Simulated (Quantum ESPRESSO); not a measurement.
# Dipole at the next field: 1T-TaS2, 1 layer

**Set-up.** Quantum ESPRESSO 7.5, PBE, SG15 norm-conserving; sawtooth field along the normal with dipole correction, ions clamped, threshold 1e-9 Ry; cell area 9.901 Å².

| field (V/Å) | dipole (e Å a cell) |
| --- | --- |
| 0 | 0.00002 |
| 0.1 | 0.02719 |
| 0.2 | 0.05426 |

**Question.** What is the dipole at 0.3 V/Å, and what electrostatic thickness 4πα/A follows from the rows?

**Fit.** The slope is (0.05426 − (0.00002))/0.2 = 0.2712 e Å²/V, so 4πα/A = 180.95 × 0.2712/9.901 = 4.96 Å. Linear response gives p = 0.00002 + 0.2712 × (0.3) = 0.08138 e Å; a parabola through the three rows gives 0.08123.

**Check.** p = 0.08142 e Å. The line misses by 0.0 % of the induced dipole and the parabola by 0.2 %. The response is linear over this range.

**Limits.** Electrons alone respond; local and semilocal functionals tend to overscreen.

Wall times in the study that this comes from, which may hold more runs than are used here (Quantum ESPRESSO's pw.x, SCF, PBE, TaS2, 3 atoms, k-mesh 12×12×1, cutoff 60 Ry): 4 runs, 99 s to 1.9 min each, on 4 MPI ranks of Arm Neoverse V1, shared host.
